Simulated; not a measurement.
# YAs (model cell, started as wurtzite): heat capacity C_V against temperature, fitted and tested on a withheld row

System: YAs (model cell, started as wurtzite), 2 Y and 2 As in the cell, space group P6_3/mmc. Cell as run: a = 4.873, b = 4.873, c = 5.685 Å, angles 90.0, 90.0, 120.0°, 4 atoms. From the study “YAs (model cell, started as wurtzite): from the cell to its phonons”.

Method: DFT PBEsol, scalar-relativistic, plane waves, PAW; PAW set soft_1. Settings shared by all rows: cutoff 420 eV, 12×12×8 k-mesh, 2×2×2 q-mesh, Methfessel-Paxton occupations, smearing width 0.2 eV, PAW set soft 1. The program's warnings: phonon interpolation lacks quadrupole term. The starting cell was built on a prototype and not taken from a measurement, so the phase need not exist. These are harmonic frequencies at zero temperature: anharmonic shifts, linewidths and thermal expansion are left out.

Harmonic thermodynamic functions per atom, from the density of states. Interpolated from a 2×2×2 q mesh.

Computed values, one withheld:

| temperature (K) | heat capacity C_V (J/mol-atom/K) |
| --- | --- |
| 0 | 0.00 |
| 50 | 7.82 |
| 100 | 16.94 |
| 200 | ? |
| 300 | 23.78 |
| 400 | 24.28 |
| 500 | 24.51 |
| 600 | 24.64 |
| 700 | 24.72 |
| 800 | 24.77 |
| 900 | 24.81 |
| 1000 | 24.83 |

Q: Fit the rows given and predict the heat capacity C_V at temperature = 200 K.

**Law.** At high temperature the harmonic heat capacity approaches 3R as C_V = 3R (1 − Θ²/20T² + b/T⁴), a parabola in 1/T², with Θ the second-moment Debye temperature. Only rows above 0.85 × 3R are used. In symbols, C_V = c0 + c1 w + c2 w², w = 10⁴/T², with heat capacity C_V in J/mol-atom/K.

**Fit.** Least squares on 8 rows gives c0 = 24.9388, c1 = -10.7926 and c2 = 3.3073.

| temperature (K) | w | computed | fit | computed − fit |
| --- | --- | --- | --- | --- |
| 300 | 0.11111 | 23.78 | 23.780 | 0.000 |
| 400 | 0.0625 | 24.28 | 24.277 | 0.003 |
| 500 | 0.04 | 24.51 | 24.512 | -0.002 |
| 600 | 0.027778 | 24.64 | 24.642 | -0.002 |
| 700 | 0.020408 | 24.72 | 24.720 | 0.000 |
| 800 | 0.015625 | 24.77 | 24.771 | -0.001 |
| 900 | 0.012346 | 24.81 | 24.806 | 0.004 |
| 1000 | 0.01 | 24.83 | 24.831 | -0.001 |

The intercept, 24.94, stands against 3R = 24.94 J/(mol K). From the linear term, Θ = √(−20 × 10⁴ c1 / c0) = 294 K.

**Prediction.** At temperature = 200 K, w = 0.25, so the law predicts 22.447 J/mol-atom/K. The computed value is 22.44 J/mol-atom/K, within one unit of its last digit of the prediction. The row lies beyond the fitted rows, so this is an extrapolation. The miss is of the size of the rounding of the printed values.

Run time: 10 min on 4 threads of Arm Neoverse V1, shared host (DFPT phonons, PBEsol, YAs, 4 atoms, k-mesh 12×12×8, cutoff 420 eV, q-mesh 2×2×2).

[Hosts, paths, dates, database ids (printed as entryN), source tags and the programs' standing remarks are cut or masked in the printed files.]
